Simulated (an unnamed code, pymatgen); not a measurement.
**Indexing a powder pattern**

The list is the powder pattern of one crystalline phase, taken with Cu Kα1 X-rays, λ = 1.54056 Å. It contains As, Zn and Fe. Its calculated density is 7.51 g/cm³.

The pattern is calculated, not measured: kinematic powder X-ray diffraction, neutral independent atoms without anomalous dispersion, Lorentz-polarisation factor of an unpolarised beam without monochromator (pymatgen; isotropic B of 0.29 Å² (As), 0.26 Å² (Zn) and 0.26 Å² (Fe)). Listed are lines of intensity 0.1 or more between 5° and 70°.

2θ in degrees (relative intensity): 19.300 (13), 24.429 (10), 31.888 (12), 31.896 (12), 37.053 (100), 37.545 (42), 37.551 (42), 39.176 (0.8), 45.726 (86), 50.067 (3.3), 51.370 (20), 51.376 (20), 52.509 (1.2), 52.520 (1.2), 55.021 (21), 60.249 (22), 60.258 (22), 61.752 (0.5), 66.652 (13), 66.670 (13), 69.923 (8.7), 69.927 (8.7)

**Task.** Index the lines, give the cell and say what the absences tell of the space group.

A cell with orthorhombic axes accounts for every line: 1/d² = h²/a² + k²/b² + l²/c². Least squares over the listed lines gives 1/a² = 0.031810, 1/b² = 0.031795 and 1/c² = 0.011840 Å⁻².

```
2θ (°)  1/d² obs  hkl  1/d² calc
19.300   0.04736  002    0.04736
24.429   0.07544  111    0.07545
31.888   0.12718  020    0.12718
31.896   0.12724  200    0.12724
37.053   0.17016  113    0.17016
37.545   0.17454  022    0.17454
37.551   0.17460  202    0.17460
39.176   0.18943  004    0.18944
45.726   0.25442  220    0.25442
50.067   0.30178  222    0.30178
51.370   0.31661  024    0.31662
51.376   0.31668  204    0.31668
52.509   0.32980  131    0.32981
52.520   0.32993  311    0.32993
55.021   0.35960  115    0.35960
60.249   0.42453  133    0.42452
60.258   0.42464  313    0.42465
61.752   0.44386  224    0.44386
66.652   0.50873  040    0.50872
66.670   0.50897  400    0.50896
69.923   0.55342  026    0.55341
69.927   0.55347  206    0.55347
```

Cell: a = 5.6068 Å, b = 5.6082 Å, c = 9.1903 Å; volume 289.0 Å³. The axes may be named in another order, which changes the symbols below.

All indices obey h, k, l all odd or all even, so the lattice is face-centred (F). The space group sets no further condition on zones or rows. Absences alone leave F222, F2mm, Fm2m, Fmm2 and Fmmm; intensities must choose among them.

The cell's mass is ρV/1.6605 = 1308 u, which 4 × ZnFe2As2 (326.94 u each) matches.

The structure behind the pattern is ZnFe₂As₂ in Fmmm (no. 69):

```csv
site,atom,x,y,z
8i,As,1/2,0,0.1303
4a,Zn,0,0,0
8f,Fe,3/4,3/4,1/4
```

The structure is made up (other elements in a known structure type) and was relaxed with DFT (PBEsol) in that symmetry; it need not be stable.

Run times and hardware (ZnFe2As2), all on 4 threads of Arm Neoverse V2, shared host:

| program | run | level | atoms | k-mesh | cutoff | wall time |
| --- | --- | --- | --- | --- | --- | --- |
| pymatgen | X-ray powder pattern | – | – | – | – | 1.2 s |
| unnamed code | cell relaxation | PBEsol, spin-polarised | 5 | 8×8×8 | 420 eV | 2.7 min |

[Logs are printed without paths, hosts, clocks, repeated set-up lines and the standing remarks that a program may print on its own settings, such as how far it seeks lower states.]

[A formula made up here can match a known compound.]
